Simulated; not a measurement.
# Gap series from Cr(110) / 4.75 Å vacuum / Cr(110)

The current across several gaps between the same faces, first Cr(110) / 4.75 Å vacuum / Cr(110).

Method: plane-wave DFT, LDA, PAW files; density and current solved under bias between two reservoirs (Landauer), atoms on ideal sites; PAW set soft_1.

Report form: the programs' logs are mostly left out.

## Step 1: The structure

The cell holds 24 atoms: 24 Cr. Cell: a = 2.498 Å, b = 2.498 Å, c = 63.613 Å, α = 90.0°, β = 90.0°, γ = 109.5°. It derives from Cr. Regions: left lead, 12 atoms (12 Cr); right lead, 12 atoms (12 Cr). Vacuum lies along c.

## Step 2: Gap of 4.75 Å

The density is solved on a 8×8 mesh with one point along the slab's normal, since vacuum closes the cell; the transmission takes a finer 18×18 mesh, because tunnelling weighs small parts of the zone. The current is taken at 300 K, and the energy step of 0.036 eV resolves that Fermi function; the density is filled with the wider smearing of 0.1 eV, which the coarser mesh needs. The outer part of each lead acts as a reservoir.

Input file input.yaml:

```yaml
crystal:
  lattice:
    - [1.44195, -2.0392252463, 0.0]
    - [1.44195, 2.0392252463, 0.0]
    - [0.0, 0.0, 63.6129554178]
  atoms:
    - { symbol: Cr, position: [0.0, 0.0, 0.1100404777] }
    - { symbol: Cr, position: [0.5, 0.5, 0.1420972377] }
    - { symbol: Cr, position: [0.0, 0.0, 0.1741539977] }
    - { symbol: Cr, position: [0.5, 0.5, 0.2062107577] }
    - { symbol: Cr, position: [0.0, 0.0, 0.2382675178] }
    - { symbol: Cr, position: [0.5, 0.5, 0.2703242778] }
    - { symbol: Cr, position: [0.0, 0.0, 0.3023810378] }
    - { symbol: Cr, position: [0.5, 0.5, 0.3344377978] }
    - { symbol: Cr, position: [0.0, 0.0, 0.3664945579] }
    - { symbol: Cr, position: [0.5, 0.5, 0.3985513179] }
    - { symbol: Cr, position: [0.0, 0.0, 0.4306080779] }
    - { symbol: Cr, position: [0.5, 0.5, 0.4626648379] }
    - { symbol: Cr, position: [0.5, 0.5, 0.5373351621] }
    - { symbol: Cr, position: [0.0, 0.0, 0.5693919221] }
    - { symbol: Cr, position: [0.5, 0.5, 0.6014486821] }
    - { symbol: Cr, position: [0.0, 0.0, 0.6335054421] }
    - { symbol: Cr, position: [0.5, 0.5, 0.6655622022] }
    - { symbol: Cr, position: [0.0, 0.0, 0.6976189622] }
    - { symbol: Cr, position: [0.5, 0.5, 0.7296757222] }
    - { symbol: Cr, position: [0.0, 0.0, 0.7617324822] }
    - { symbol: Cr, position: [0.5, 0.5, 0.7937892423] }
    - { symbol: Cr, position: [0.0, 0.0, 0.8258460023] }
    - { symbol: Cr, position: [0.5, 0.5, 0.8579027623] }
    - { symbol: Cr, position: [0.0, 0.0, 0.8899595223] }
kpoints:
  mp_grid: { grid: [8, 8, 1] }
hamiltonian:
  xc: lda
  pseudopotentials: { kind: paw, paw: { folder: soft_1 }, xc_functional: pbe }
scf:
  occupations: { method: fermi_dirac, width: 0.1 }
  max_iter: 80
output:
  current_voltage:
    leads: [[5, 7], [17, 19]]
    bias: [0.6]
    kmesh: [18, 18]
    de: 0.036
    electrode_ends: [11, 12]
  write_potential: true
  write_density: true
  volumetric_format: npy
  elf: true
```

On the command line:

```sh
$ dft run input.yaml --threads 4 --pin off --max-ram 15360MiB --backend cpu --events-out ev --progress --plain --runs-dir out
```

Elapsed: 18 min, on 4 threads of Arm Neoverse V1, shared host; peak memory 7.1 GiB.

This run has no spin polarisation, although Cr can carry a moment.

Numbers from this step:

```
free energy                               : -79746.1398 eV
energy at zero smearing                   : -79745.7853 eV
Fermi energy                              : 12.91 eV
conductance at 0 V                        : 1.86e14 S/m²
conductance at 0 V per cell               : 0.1414 G₀
current at 0.6 V                          : 3.99e-6 A
voltage drop at 0.6 V                     : 0.5396 V
cell area                                 : 5.881 Å²
I/V at the lowest positive bias, per cell : 0.08578 G₀
```

Cell area 5.881 Å². The current through one cell, I by bias:

| bias (V) | current through one cell, I (μA) |
| --- | --- |
| 0.000 | 0 |
| 0.600 | 3.99 |

Curves for up to five of the biases; the window between the two Fermi levels is ±V/2. The transmission per spin, zone mean by energy, zero at the mean Fermi level; read off at these points:

```
energy (eV)    0 V   0.6 V
     -0.576      -  0.0891
     -0.540      -  0.0902
     -0.504      -  0.0804
     -0.468      -  0.0730
     -0.432      -  0.0652
     -0.360      -  0.0417
     -0.324      -  0.0412
     -0.288  0.131  0.0545
     -0.252  0.122  0.0511
     -0.216  0.109  0.0480
     -0.180  0.115  0.0553
     -0.144  0.115  0.0614
     -0.108  0.122  0.0651
     -0.072  0.121  0.0699
     -0.036  0.132  0.0794
      0.000  0.145  0.0759
      0.036  0.152  0.0673
      0.072  0.160   0.111
      0.108  0.156   0.115
      0.144  0.161   0.114
      0.180  0.156   0.116
      0.216  0.143   0.123
      0.252  0.179   0.128
      0.288  0.193   0.129
      0.324      -   0.131
      0.360      -   0.109
      0.432      -   0.121
      0.468      -   0.106
      0.504      -   0.112
      0.540      -   0.113
      0.576      -   0.116
```

Table of open channels of the leads at 0 V, zone mean by energy, zero at the Fermi level:

| energy (eV) | channels left | channels right |
| --- | --- | --- |
| -0.288 | 0.809 | 0.809 |
| -0.252 | 0.784 | 0.784 |
| -0.216 | 0.809 | 0.809 |
| -0.180 | 0.796 | 0.796 |
| -0.144 | 0.821 | 0.821 |
| -0.108 | 0.821 | 0.821 |
| -0.072 | 0.858 | 0.858 |
| -0.036 | 0.889 | 0.889 |
| 0.000 | 0.957 | 0.957 |
| 0.036 | 0.957 | 0.957 |
| 0.072 | 0.957 | 0.957 |
| 0.108 | 0.957 | 0.957 |
| 0.144 | 0.895 | 0.895 |
| 0.180 | 0.809 | 0.809 |
| 0.216 | 0.864 | 0.864 |
| 0.252 | 1.05 | 1.05 |
| 0.288 | 1.14 | 1.14 |

Table of Hartree potential energy less that at 0 V, planar mean, 0.6 V by z:

```csv
z (Å),"Hartree potential energy less that at 0 V, planar mean, 0.6 V (eV)"
0,0.00481
2,0.123
4,0.239
6,0.310
8,0.307
10,0.306
12,0.302
14,0.296
16,0.288
18,0.280
20,0.272
22,0.268
24,0.261
26,0.252
28,0.234
30,0.239
32,-0.0973
34,-0.271
36,-0.256
38,-0.267
40,-0.267
42,-0.270
44,-0.270
46,-0.275
48,-0.280
50,-0.286
52,-0.290
54,-0.292
56,-0.293
58,-0.293
60,-0.207
62,-0.0904
```

Electrostatic potential energy in the ca plane at fractional y = 0.000, with atoms of Cr within 0.2 Å of it. With pseudopotentials it is smooth inside the atoms' cores, unlike the true potential.

Ten even steps from '0' (-21 eV) to '9' (18 eV), each cell a mean:
```
88888720102788888301006888885001058999999999
88888851014888888610037888887200278999999999
88888875457888888864478888888644689999999999
88788988788988788887788887888877899999999999
88888887678888888876688887888766789999999999
88888862126888888731158888887411379999999999
88888730002788888400017888886100058999999999
88888710201788888302106888884011048999999999
```
Columns run along c (16.0 Å, from fractional 0.72 to 0.97 of the cell; values clipped at the 3rd and 97th percentile), rows up along a (2.5 Å). Atoms in or near the plane, at fractional coordinates: Cr at (0.76, 0.00), Cr at (0.83, 0.00), Cr at (0.89, 0.00).

Valence density in the ca plane at fractional y = 0.000, with atoms of Cr within 0.2 Å of it. It is the smooth field of the valence electrons, not physical close to the nuclei.

Values in e/Å³, 5 rows by 16 columns, each cell a mean:
```
 0  0  4  6  0  0  3  7  0  0  2  8  0  0  0  0
 0  0  1  1  0  0  1  1  0  0  0  1  0  0  0  0
 0  0  0  0  0  0  0  0  0  0  0  0  0  0  0  0
 0  0  1  2  0  0  1  2  0  0  1  3  0  0  0  0
 0  0  6  9  0  0  4 11  0  0  3 12  0  0  0  0
```
Columns run along c (16.0 Å, from fractional 0.72 to 0.97 of the cell), rows up along a (2.5 Å). Atoms in or near the plane, at fractional coordinates: Cr at (0.76, 0.00), Cr at (0.83, 0.00), Cr at (0.89, 0.00).

ELF in the ca plane at fractional y = 0.000, with atoms of Cr within 0.2 Å of it. It is the smooth field of the valence electrons, not physical close to the nuclei.

Ten even steps from '0' (0.00) to '9' (0.89), each cell a mean:
```
34444237973244343269842443442588510000000000
34334324642343343236522433342355311110000000
43334422322443334322224432343223222211000000
53334543234543335432235433344323344321000000
43334432223443334322224433344222233221000000
44334323431343334224423432342244211110000000
34334226863243343258732443442477510000000000
34444248984244443379952444442699610000000000
```
Columns run along c (16.0 Å, from fractional 0.72 to 0.97 of the cell), rows up along a (2.5 Å). Atoms in or near the plane, at fractional coordinates: Cr at (0.76, 0.00), Cr at (0.83, 0.00), Cr at (0.89, 0.00).

I/V at 0.6 V is 0.08578 G0 per cell. The conductance at 0 V is 1.6 times that: the 0 V transmission averaged over ±0.3 eV is 0.14; the step from there to 0.086 is the change of the transmission under bias.

By hand: at 0.6 V the transmission averages 0.0861 per spin between −V/2 and V/2, so I ≈ G0 T V = 7.748×10⁻⁵ S × 0.0861 × 0.6 V = 4.0e-6 A, against 4.0e-6 A from the program's sum.

## Step 3: The sweep at 6.5 Å, gap 6.5 A, plane to plane

The electrodes are moved to 6.5 Å; the physical settings stay.

The cell differs from the one that the last finished run ended in (c 63.613 → 65.363 Å).

Input file input.yaml:

```yaml
crystal:
  lattice:
    - [1.44195, -2.0392252463, 0.0]
    - [1.44195, 2.0392252463, 0.0]
    - [0.0, 0.0, 65.3629554178]
  atoms:
    - { symbol: Cr, position: [0.0, 0.0, 0.1070943007] }
    - { symbol: Cr, position: [0.5, 0.5, 0.1382927866] }
    - { symbol: Cr, position: [0.0, 0.0, 0.1694912726] }
    - { symbol: Cr, position: [0.5, 0.5, 0.2006897585] }
    - { symbol: Cr, position: [0.0, 0.0, 0.2318882445] }
    - { symbol: Cr, position: [0.5, 0.5, 0.2630867304] }
    - { symbol: Cr, position: [0.0, 0.0, 0.2942852164] }
    - { symbol: Cr, position: [0.5, 0.5, 0.3254837023] }
    - { symbol: Cr, position: [0.0, 0.0, 0.3566821883] }
    - { symbol: Cr, position: [0.5, 0.5, 0.3878806742] }
    - { symbol: Cr, position: [0.0, 0.0, 0.4190791602] }
    - { symbol: Cr, position: [0.5, 0.5, 0.4502776461] }
    - { symbol: Cr, position: [0.5, 0.5, 0.5497223539] }
    - { symbol: Cr, position: [0.0, 0.0, 0.5809208398] }
    - { symbol: Cr, position: [0.5, 0.5, 0.6121193258] }
    - { symbol: Cr, position: [0.0, 0.0, 0.6433178117] }
    - { symbol: Cr, position: [0.5, 0.5, 0.6745162977] }
    - { symbol: Cr, position: [0.0, 0.0, 0.7057147836] }
    - { symbol: Cr, position: [0.5, 0.5, 0.7369132696] }
    - { symbol: Cr, position: [0.0, 0.0, 0.7681117555] }
    - { symbol: Cr, position: [0.5, 0.5, 0.7993102415] }
    - { symbol: Cr, position: [0.0, 0.0, 0.8305087274] }
    - { symbol: Cr, position: [0.5, 0.5, 0.8617072134] }
    - { symbol: Cr, position: [0.0, 0.0, 0.8929056993] }
kpoints:
  mp_grid: { grid: [8, 8, 1] }
hamiltonian:
  xc: lda
  pseudopotentials: { kind: paw, paw: { folder: soft_1 }, xc_functional: pbe }
scf:
  occupations: { method: fermi_dirac, width: 0.1 }
  max_iter: 80
output:
  current_voltage:
    leads: [[5, 7], [17, 19]]
    bias: [0.6]
    kmesh: [18, 18]
    de: 0.036
    electrode_ends: [11, 12]
  write_potential: true
  write_density: true
  volumetric_format: npy
```

Run time: 18 min. Hardware: 4 threads; peak memory 6.6 GiB; 67 min of CPU time.

This step gave:

* free energy: -79746.0357 eV
* energy at zero smearing: -79745.6796 eV
* Fermi energy: 12.43 eV
* conductance at 0 V: 3.72e13 S/m²
* conductance at 0 V per cell: 0.02821 G₀
* current at 0.6 V: 5.97e-7 A
* voltage drop at 0.6 V: 0.5920 V
* I/V at the lowest positive bias, per cell: 0.01283 G₀

Cell area 5.881 Å². Current through one cell, I against bias:

```csv
bias (V),"current through one cell, I (μA)"
0.000,0
0.600,0.597
```

I/V at 0.6 V is 0.01283 G0 per cell, against 0.08578 at 4.75 Å. The conductance at 0 V is 2.2 times that: the 0 V transmission averaged over ±0.3 eV is 0.029; the step from there to 0.013 is the change of the transmission under bias.

## Step 4: The sweep at 3.25 Å, gap 3.25 A, plane to plane

The electrodes are moved to 3.25 Å; the physical settings stay.

The cell differs from the one that the last finished run ended in (c 65.363 → 62.113 Å).

input.yaml, the sections that differ from step 3:

```yaml
crystal:
  lattice:
    - [1.44195, -2.0392252463, 0.0]
    - [1.44195, 2.0392252463, 0.0]
    - [0.0, 0.0, 62.1129554178]
  atoms:
    - { symbol: Cr, position: [0.0, 0.0, 0.1126979058] }
    - { symbol: Cr, position: [0.5, 0.5, 0.1455288222] }
    - { symbol: Cr, position: [0.0, 0.0, 0.1783597386] }
    - { symbol: Cr, position: [0.5, 0.5, 0.211190655] }
    - { symbol: Cr, position: [0.0, 0.0, 0.2440215714] }
    - { symbol: Cr, position: [0.5, 0.5, 0.2768524878] }
    - { symbol: Cr, position: [0.0, 0.0, 0.3096834042] }
    - { symbol: Cr, position: [0.5, 0.5, 0.3425143206] }
    - { symbol: Cr, position: [0.0, 0.0, 0.375345237] }
    - { symbol: Cr, position: [0.5, 0.5, 0.4081761534] }
    - { symbol: Cr, position: [0.0, 0.0, 0.4410070698] }
    - { symbol: Cr, position: [0.5, 0.5, 0.4738379861] }
    - { symbol: Cr, position: [0.5, 0.5, 0.5261620139] }
    - { symbol: Cr, position: [0.0, 0.0, 0.5589929302] }
    - { symbol: Cr, position: [0.5, 0.5, 0.5918238466] }
    - { symbol: Cr, position: [0.0, 0.0, 0.624654763] }
    - { symbol: Cr, position: [0.5, 0.5, 0.6574856794] }
    - { symbol: Cr, position: [0.0, 0.0, 0.6903165958] }
    - { symbol: Cr, position: [0.5, 0.5, 0.7231475122] }
    - { symbol: Cr, position: [0.0, 0.0, 0.7559784286] }
    - { symbol: Cr, position: [0.5, 0.5, 0.788809345] }
    - { symbol: Cr, position: [0.0, 0.0, 0.8216402614] }
    - { symbol: Cr, position: [0.5, 0.5, 0.8544711778] }
    - { symbol: Cr, position: [0.0, 0.0, 0.8873020942] }
# kpoints, hamiltonian, scf, output: as in step 3
```

The job ended after 16 min (4 threads; peak memory 6.2 GiB; 62 min of CPU time).

This step gave:

- free energy: -79746.8323 eV
- energy at zero smearing: -79746.4878 eV
- Fermi energy: 13.33 eV
- conductance at 0 V: 3.48e14 S/m²
- conductance at 0 V per cell: 0.2639 G₀
- current at 0.6 V: 7.76e-6 A
- voltage drop at 0.6 V: 0.4803 V
- I/V at the lowest positive bias, per cell: 0.1669 G₀

Cell area 5.881 Å². Table of current through one cell, I by bias:

| bias (V) | current through one cell, I (μA) |
| --- | --- |
| 0.000 | 0 |
| 0.600 | 7.76 |

I/V at 0.6 V is 0.1669 G0 per cell, against 0.01283 at 6.5 Å. The conductance at 0 V is 1.6 times that: the 0 V transmission averaged over ±0.3 eV is 0.25; the step from there to 0.17 is the change of the transmission under bias.

By hand for the two widest gaps: β = ln(0.0858/0.0128) / (6.5 − 4.75) Å = 1.09 Å⁻¹, and ħ²β²/8m = 0.9525 eV Å² × β² = 1.12 eV.

## Step 5: All levels side by side

Times are for 4 threads of Arm Neoverse V1, shared host. Results by setting:

```csv
no.,"gap (A, plane to plane)","I/V at the lowest positive bias, per cell (G₀)",current at 0.6 V (A),time,memory (GiB)
1,3.25,0.1669,7.76e-6,16 min,6.2
2,4.75,0.08578,3.99e-6,18 min,7.1
3,6.5,0.01283,5.97e-7,18 min,6.6
```

The runs together. Table of transmission per spin at 0 V, zone mean by energy, zero at the Fermi level:

| energy (eV) | 3.25 | 4.75 | 6.5 |
| --- | --- | --- | --- |
| -0.288 | 0.229 | 0.131 | 0.0246 |
| -0.252 | 0.215 | 0.122 | 0.0187 |
| -0.216 | 0.211 | 0.109 | 0.0342 |
| -0.180 | 0.209 | 0.115 | 0.0480 |
| -0.144 | 0.206 | 0.115 | 0.0362 |
| -0.108 | 0.221 | 0.122 | 0.0329 |
| -0.072 | 0.231 | 0.121 | 0.0366 |
| -0.036 | 0.255 | 0.132 | 0.0331 |
| 0.000 | 0.267 | 0.145 | 0.0263 |
| 0.036 | 0.277 | 0.152 | 0.0199 |
| 0.072 | 0.289 | 0.160 | 0.0185 |
| 0.108 | 0.282 | 0.156 | 0.0284 |
| 0.144 | 0.254 | 0.161 | 0.0196 |
| 0.180 | 0.223 | 0.156 | 0.0222 |
| 0.216 | 0.247 | 0.143 | 0.0398 |
| 0.252 | 0.277 | 0.179 | 0.0357 |
| 0.288 | 0.305 | 0.193 | 0.0211 |

## Step 6: Results

```yaml
i_v_at_0p6_v_gap_3p25_a: 0.1669 G0 per cell
i_v_at_0p6_v_gap_4p75_a: 0.08578 G0 per cell
i_v_at_0p6_v_gap_6p5_a: 0.01283 G0 per cell
decay_constant_beta_over_all_gaps: 0.797 Å⁻¹
decay_constant_beta_between_the_two_widest_gaps: 1.09 Å⁻¹
apparent_barrier_2beta_2_8m_from_the_widest_gaps: 1.12 eV
```

Between the two widest gaps the current (at 0.6 V) falls by a factor of 3.0 per ångström (β = 1.1 Å⁻¹), an apparent barrier of 1.1 eV. The gaps are counted from plane to plane of nuclei. Over all gaps β is 0.80 Å⁻¹, lower, since the current saturates towards contact (0.17 G0 per cell at 3.25 Å). That is far under a work function; overlap of the surface potentials can't be assumed to explain it, and resonant states of the two faces may carry the current. The conductance at 0 V is 1.6 times I/V at 3.25 Å, 1.6 times I/V at 4.75 Å and 2.2 times I/V at 6.5 Å. At 6.5 Å the 0 V transmission averaged over ±0.3 eV is 0.029; the step from there to 0.013 is the change of the transmission under bias. The decay is taken from the current. At 0.6 V the share of the bias that falls between the cuts in the two leads rises from 80 % at 3.25 Å to 98.7 % at 6.5 Å. On every other k-point the current at 4.75 Å differs by up to 20 % (at 0.6 V), so the mesh isn't converged. The runs have no spin polarisation, although Cr can order magnetically, which would change the channels.

[Logs are printed without paths, hosts, clocks, repeated set-up lines and the standing remarks that a program may print on its own settings, such as how far it seeks lower states.]

[Hosts, paths, dates, database ids (printed as entryN), source tags and the programs' standing remarks are cut or masked in the printed files.]
